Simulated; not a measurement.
# From HSE06 to G0W0: BaTiO3 (Barioperovskite), part 2 of 3

Aim: the quasiparticle gap of BaTiO3 (Barioperovskite), starting from HSE06.

HSE06, then G0W0 on it, plane waves, PAW. Known limits of the many-body steps: finite bands, screening cutoff and k mesh; no spin-orbit coupling in G0W0.

So far. Step 2 (HSE06 levels on the mesh and at listed points): Over mesh and listed points the gap is 3.313 eV, from k = (0.500, 0.499, -0.499) to k = Γ. The least direct gap found is 3.470 eV, at k = Γ.

In doubt: masses and optical values from hybrid runs of this build are listed as unsure, which bears on the screening that GW takes from such a start.

**3. The quasiparticle correction**

G0W0 replaces the xc potential by a self-energy built once from the orbitals of the start. Levels are corrected in the window of bands that the input names, at points of the mesh.

This step: G0W0 on HSE06, plane waves, PAW.

The input, input.yaml:

```yaml
crystal:
  lattice:
    - [3.9855, 0.0, 0.0]
    - [0.0, 2.8369, 2.84515]
    - [0.0, -2.8369, 2.84515]
  atoms:
    - { symbol: Ba, position: [0.0, 0.0, 0.0] }
    - { symbol: Ti, position: [0.5, 0.5124, 0.5124] }
    - { symbol: O, position: [0.0, 0.4874, 0.4874] }
    - { symbol: O, position: [0.5, 0.50524, 0.99184] }
    - { symbol: O, position: [0.5, 0.99184, 0.50524] }
kpoints:
  mp_grid: { grid: [6, 6, 6] }
hamiltonian:
  xc: hse06
  pseudopotentials: { kind: paw, source: dft }
scf:
  occupations: { method: fixed }
gw:
  n_empty_bands: 382
  ecut_chi: 190.0
  qp_bands: [v2, c2]
  qp_kpoints: band_edges
  screening: { model: contour_deformation }
```

Launch:

```bash
$ dft run input.yaml --threads 4 --pin off --max-ram 138240MiB --backend cuda --events-out ev --progress --plain --runs-dir out --devices 1 --max-vram 26GiB
```

Numbers of over 12 decimals in the logs are rounded to 6 here.

Log:

```text
GPUs: using 1 of 1 available (devices: 1).
[...]
GPU FFT provider: cuFFT
GPU libraries: cuBLAS 13.8.2, cuFFT 12.4.0, cuSOLVER 12.3.4
Crystal: 5 atoms, lattice volume = 64.337 Å³
Basis set: ecut = 930 eV, 4123 PW (Γ)
Bands: 25, of which v1, the nominal top of the filled ones, is band 20 counted from 1 (19 counted from 0)
Symmetry: 4 space group operations
[...]
k-points: 52 of 216 (time reversal used)
[...]
GPU buffer pool allocated for 91125 grid points (all kernels)
[...]
SCF iter   1: F=—  HF=-10146.558141 eV  |F-HF|=—  |Δ(HF+E_count)|=         —  Δρ=9.33e-2  dr2=7.55e0  ethr=1.00e-1  ⟨swp⟩=5.6  Hψ=4091  notcnv=0
[...]
SCF iter   7: F=-10144.574906 eV  HF=-10144.575082 eV  |F-HF|=1.77e-4  |Δ(HF+E_count)|=   1.32e-3  Δρ=8.42e-4  dr2=2.66e-4  ethr=1.94e-5  ⟨swp⟩=3.7  Hψ=3214  notcnv=0
SCF 1 stopped early in 7 iterations: F = -10144.574906 eV  dr2 = 2.66e-4
[...]
GPU FFT provider: cuFFT
GPU libraries: cuBLAS 13.8.2, cuFFT 12.4.0, cuSOLVER 12.3.4
[...]
GPU buffer pool allocated for 91125 grid points (all kernels)
[...]
Frozen-core exchange: fock
SCF iter   1: F=—  HF=-10148.721037 eV  |F-HF|=—  |Δ(HF+E_count)|=         —  Δρ=2.92e-2  dr2=8.42e-1  ethr=6.64e-6  ⟨swp⟩=7.4  Hψ=7369  notcnv=0
[...]
SCF iter   8: F=-10148.541254 eV  HF=-10148.541255 eV  |F-HF|=9.33e-8  |Δ(HF+E_count)|=   2.61e-5  Δρ=2.32e-5  dr2=1.59e-6  ethr=2.45e-7  ⟨swp⟩=3.0  Hψ=3123  notcnv=0
SCF 2 stopped early in 8 iterations: F = -10148.541254 eV  dr2 = 1.59e-6
[...]
hybrid outer 1: dexx = +3.083e-2 eV, tail = 2.41e-5 eV
GPU FFT provider: cuFFT
GPU libraries: cuBLAS 13.8.2, cuFFT 12.4.0, cuSOLVER 12.3.4
GPU buffer pool allocated for 91125 grid points (all kernels)
[...]
Frozen-core exchange: fock
SCF iter   1: F=—  HF=-10148.540739 eV  |F-HF|=—  |Δ(HF+E_count)|=         —  Δρ=1.23e-4  dr2=9.22e-6  ethr=3.01e-7  ⟨swp⟩=3.1  Hψ=3090  notcnv=0
[...]
SCF iter   4: F=-10148.540739 eV  HF=-10148.540739 eV  |F-HF|=3.20e-9  |Δ(HF+E_count)|=   3.03e-8  Δρ=3.95e-6  dr2=1.05e-8  ethr=2.95e-10  ⟨swp⟩=2.8  Hψ=2919  notcnv=0
SCF 3 converged in 4 iterations: F = -10148.540739 eV  dr2 = 1.05e-8
[...]
NSCF: frozen V_eff on 52 k-points
Exchange-term sweep: 0 of 52 (spin, k) points
Exchange-term sweep: 3 of 52 (spin, k) points
Exchange-term sweep: 6 of 52 (spin, k) points
Exchange-term sweep: 8 of 52 (spin, k) points
Exchange-term sweep: 11 of 52 (spin, k) points
Exchange-term sweep: 13 of 52 (spin, k) points
Exchange-term sweep: 16 of 52 (spin, k) points
Exchange-term sweep: 19 of 52 (spin, k) points
Exchange-term sweep: 21 of 52 (spin, k) points
Exchange-term sweep: 24 of 52 (spin, k) points
Exchange-term sweep: 26 of 52 (spin, k) points
Exchange-term sweep: 29 of 52 (spin, k) points
Exchange-term sweep: 32 of 52 (spin, k) points
Exchange-term sweep: 34 of 52 (spin, k) points
Exchange-term sweep: 37 of 52 (spin, k) points
Exchange-term sweep: 39 of 52 (spin, k) points
Exchange-term sweep: 42 of 52 (spin, k) points
Exchange-term sweep: 45 of 52 (spin, k) points
Exchange-term sweep: 47 of 52 (spin, k) points
Exchange-term sweep: 50 of 52 (spin, k) points
Exchange-term sweep: 52 of 52 (spin, k) points
G₀W₀ screening: q 1/52
[... further progress lines ...]
[...]
Free energy (F): -10148.540739 eV
Frozen-core exchange: fock
[...]
Internal energy: -10148.540739 eV  (E = F + TS)
E sigma→0 (E₀):  -10148.540739 eV
Fermi energy:    9.258926 eV
[...]
--- Band table (eV; the first three rows and the last of 52) ---
  k-point 0: bands = [... 16 lower, 8.0649, 8.9689, 9.0502, 9.0952, 12.5709, 12.6306]
  k-point 1: bands = [... 16 lower, 7.9202, 8.4428, 8.8151, 8.9198, 12.6897, 13.1069]
  k-point 2: bands = [... 16 lower, 7.5455, 7.6600, 8.5485, 8.6257, 12.7712, 13.9911]
  k-point 51: bands = [... 16 lower, 6.7915, 9.2048, 9.2457, 9.2589, 15.1568, 15.2093]
  guard bands above this table: 3 of the run's 25 bands. The solve was not asked for them (output.publish_guard_bands: true or output.eigenvalues: true publishes all)
--- G₀W₀: contour deformation, 6 samples at zero and on the imaginary axis and 2 off it, 216 q-points, 382 empty bands' worth ---
  eigenvalues of the whole cell's RPA ε∞ on this k-mesh (on a slab, of 1 + 4πα/V) = 4.4997, 4.5562, 4.6035; static W/v taken at q = 0 is 0.219624
  gw.qp_kpoints: band_edges: 36 of 52 stored k-points solved, in 1 pass; an edge of the gap read off the rows below is read off those points alone
    valence top: of the k-points left out ik 21 came nearest to being solved in a further pass, in band 20 (counted from 1, as in the quasiparticle table): it holds the edge there only if its correction is more favourable than any solved in that band by at least 0.584 eV; those differ by 0.061 eV
    conduction bottom: of the k-points left out ik 15 came nearest to being solved in a further pass, in band 21 (counted from 1, as in the quasiparticle table): it holds the edge there only if its correction is more favourable than any solved in that band by at least 0.549 eV; those differ by 0.059 eV
    ik  band        ε_KS         Σx   Σc(E_QP)       V_xc       Z   E_QP_lin       E_QP  E_QP is
     0    19      9.0502   -25.9767     3.7520   -22.2837  0.7648     9.1090     9.1091  root
     0    20      9.0952   -26.0371     3.7747   -22.3245  0.7649     9.1574     9.1574  root
     0    21     12.5709   -12.0395    -6.1490   -18.6236  0.7731    13.0083    13.0060  root
     0    22     12.6306   -12.1092    -6.0934   -18.6434  0.7728    13.0738    13.0715  root
     1    19      8.8151   -25.5482     3.6345   -21.9576  0.7637     8.8590     8.8590  root
     1    20      8.9198   -25.8496     3.7580   -22.1483  0.7640     8.9764     8.9764  root
     1    21     12.6897   -12.2637    -6.1484   -18.8532  0.7709    13.1331    13.1308  root
     1    22     13.1069   -12.7699    -6.1384   -19.3590  0.7641    13.5602    13.5576  root
     2    19      8.5485   -25.5291     3.7523   -21.8169  0.7619     8.5886     8.5886  root
     2    20      8.6257   -25.7382     3.8374   -21.9509  0.7621     8.6757     8.6757  root
     2    21     12.7712   -12.4021    -6.2369   -19.0856  0.7682    13.2203    13.2178  root
     2    22     13.9911   -13.6863    -6.4729   -20.6123  0.7455    14.4473    14.4441  root
     3    19      8.4283   -25.5625     3.8271   -21.7739  0.7612     8.4668     8.4668  root
     3    20      8.4947   -25.7494     3.9045   -21.8923  0.7613     8.5421     8.5422  root
     3    21     12.8084   -12.4670    -6.2885   -19.2049  0.7668    13.2603    13.2577  root
     3    22     14.4190   -14.0687    -6.7243   -21.2381  0.7347    14.8675    14.8641  root
     4    19      8.6061   -25.3322     3.5939   -21.7741  0.7631     8.6419     8.6419  root
     4    20      8.7794   -25.6498     3.8227   -21.8836  0.7600     8.8358     8.8358  root
     4    21     13.1598   -12.9864    -6.1749   -19.6142  0.7615    13.6153    13.6126  root
     4    22     13.2097   -12.8942    -6.1753   -19.5192  0.7625    13.6621    13.6594  root
     8    19      8.6333   -25.3974     3.6172   -21.8191  0.7630     8.6722     8.6722  root
     8    20      8.7556   -25.6316     3.8245   -21.8651  0.7598     8.8135     8.8136  root
     8    21     13.0464   -12.6416    -6.2326   -19.3210  0.7643    13.4958    13.4932  root
     8    22     13.3139   -13.1851    -6.1424   -19.7822  0.7598    13.7714    13.7686  root
     9    19      8.2730   -25.0356     4.0660   -21.0015  0.7531     8.3049     8.3049  root
     9    20      8.8963   -25.6000     4.0676   -21.5955  0.7563     8.9592     8.9593  root
     9    21     14.0646   -13.6832    -6.5773   -20.7080  0.7436    14.5154    14.5122  root
     9    22     14.0679   -13.8861    -6.5568   -20.8950  0.7419    14.5232    14.5200  root
    10    19      8.1920   -25.0887     4.0509   -21.0642  0.7532     8.2185     8.2185  root
    10    20      8.9712   -25.6074     4.1006   -21.5785  0.7555     9.0428     9.0429  root
    10    21     14.0713   -13.7871    -6.5932   -20.8297  0.7423    14.5238    14.5206  root
    10    22     14.4703   -14.1254    -6.7852   -21.3513  0.7330    14.9144    14.9110  root
    11    19      8.2272   -25.0384     4.0710   -20.9978  0.7529     8.2576     8.2577  root
    11    20      8.8856   -25.5858     4.0695   -21.5799  0.7560     8.9492     8.9492  root
    11    21     13.9646   -13.6129    -6.5663   -20.6288  0.7449    14.4173    14.4142  root
    11    22     14.1631   -13.9352    -6.5782   -20.9629  0.7406    14.6159    14.6126  root
    12    19      8.3621   -25.2891     4.0297   -21.2810  0.7556     8.3837     8.3837  root
    12    20      9.1511   -25.7859     4.1244   -21.7469  0.7558     9.2364     9.2365  root
    12    21     14.4389   -14.1289    -6.7850   -21.3550  0.7331    14.8834    14.8800  root
    12    22     14.5041   -14.1244    -6.8094   -21.3725  0.7324    14.9462    14.9428  root
[...]
49    19      8.9623   -25.5488     4.1133   -21.5157  0.7550     9.0424     9.0425  root
    49    20      9.2412   -25.8893     4.1227   -21.8657  0.7559     9.3401     9.3403  root
    49    21     14.9746   -14.1139    -7.0821   -21.6006  0.7231    15.3823    15.3791  root
    49    22     14.9873   -14.1193    -7.0957   -21.6221  0.7227    15.3976    15.3944  root
    50    19      8.9037   -25.4616     4.1036   -21.4303  0.7549     8.9760     8.9761  root
    50    20      9.0297   -25.6449     4.1265   -21.6064  0.7547     9.1177     9.1178  root
    50    21     14.7155   -13.9616    -6.8963   -21.2781  0.7303    15.1389    15.1357  root
    50    22     14.8840   -13.8153    -7.0886   -21.3055  0.7261    15.2886    15.2855  root
    51    19      9.2457   -25.9156     4.1254   -21.8917  0.7559     9.3471     9.3473  root
    51    20      9.2589   -25.9122     4.1204   -21.8942  0.7559     9.3613     9.3615  root
    51    21     15.1568   -14.1423    -7.2355   -21.7716  0.7183    15.5537    15.5505  root
    51    22     15.2093   -14.1850    -7.2965   -21.8735  0.7161    15.6045    15.6013  root
```

The job ended after 6 min (1 × NVIDIA H100 80GB HBM3 (shared by 3 runs) with 4 threads of AMD EPYC 7R13 (Zen 3), shared host; peak memory 4.9 GiB; 9.7 min of CPU time).

This step gave:

```yaml
bands_summed: 402
rpa_eps_infinity_on_this_mesh_eigenvalues: 4.500, 4.556, 4.603
plane_waves_in_the_screening_matrix: 389
q_points_in_the_mesh: 216
g0w0_gap_over_the_corrected_points: 3.645 eV
k_of_the_valence_top: -0.5, -0.5, -0.5
k_of_the_conduction_bottom: 0, 0, 0
starting_gap_on_the_mesh: 3.312 eV
z_at_the_valence_top: 0.7559
z_at_the_conduction_bottom: 0.7731
least_direct_g0w0_gap_over_the_corrected_points: 3.849 eV
```

Over 36 of 52 irreducible mesh points the G0W0 gap is 3.645 eV, from k = (-0.500, -0.500, -0.500) to k = Γ. The HSE06 gap of this run on the mesh is 3.312 eV. The two states that bound the G0W0 gap lie that far apart at the start, so the correction of the gap is 3.645 − 3.312 = +0.333 eV. The start of this run differs from the step before in mesh (4×4×4 and 6×6×6), files (soft_1 PAW and hard PAW) and plane-wave cutoff (420 eV and 930 eV). The program's warnings for this run: metallic iterate.

Labels follow the order of the start: v1 is the top filled band, c1 the lowest empty one; levels that stay degenerate share a row, the window can cut a multiplet, doubted levels are not marked in this list, bands outside the window were not corrected, and the list may be a part of the corrected levels. Levels before and after the correction, in eV, zero at the valence-band top of each column:

```
       conduction bottom  valence top
HSE06               3.31         0.00
 G0W0               3.64         0.00
```

```
                     level  occupation  energy (eV)
HSE06                 Γ v2           2       -0.209
HSE06                 Γ v1           2       -0.164
HSE06                 Γ c1           0        3.312
HSE06                 Γ c2           0        3.372
HSE06  (-0.5 -0.5 -0.5) v2           2       -0.013
HSE06  (-0.5 -0.5 -0.5) v1           2        0.000
HSE06  (-0.5 -0.5 -0.5) c1           0        5.898
HSE06  (-0.5 -0.5 -0.5) c2           0        5.950
 G0W0                 Γ v2           2       -0.252
 G0W0                 Γ v1           2       -0.204
 G0W0                 Γ c1           0        3.645
 G0W0                 Γ c2           0        3.710
 G0W0  (-0.5 -0.5 -0.5) v2           2       -0.014
 G0W0  (-0.5 -0.5 -0.5) v1           2        0.000
 G0W0  (-0.5 -0.5 -0.5) c1           0        6.189
 G0W0  (-0.5 -0.5 -0.5) c2           0        6.240
```

The parts of the quasiparticle energy for the two states that bound the G0W0 gap, in eV on the run's own scale (QP = start + Σx + Σc − Vxc, with Σc at the quasiparticle energy):

```
             edge                         k  band   start       Σx      Σc      Vxc      Z      QP
      valence top  (-0.500, -0.500, -0.500)    20   9.259  −25.912   4.120  −21.894  0.756   9.361
conduction bottom                         Γ    21  12.571  −12.040  −6.149  −18.624  0.773  13.006
```

For a hybrid start, Vxc holds its share of exact exchange.

(Continued in part 3 of 3.)

[Paths, hosts, dates, memory and timing lines, banners, echoed tables and standing remarks are left out of the program output.]

[Logs are printed without paths, hosts, clocks, repeated set-up lines and the standing remarks that a program may print on its own settings, such as how far it seeks lower states.]

[Runs of the session that timed out or met a known fault of the program may be left out.]

[Cells called generated may have been cut or substituted from an entry of the Crystallography Open Database or the Materials Project.]

[Hosts, paths, dates, database ids (printed as entryN), source tags and the programs' standing remarks are cut or masked in the printed files.]

[Where an RPA ε∞ is given, it is that of the G0W0 mesh and is not shown converged in it. Names of k-points follow the symmetry that the program found, which can be lower than the space group named. Band edges on a path are those of the sampled points; other points can move an edge, and change direct to indirect where valleys lie close.]

[Hybrid gaps are those of their k-mesh and are not shown converged in it.]
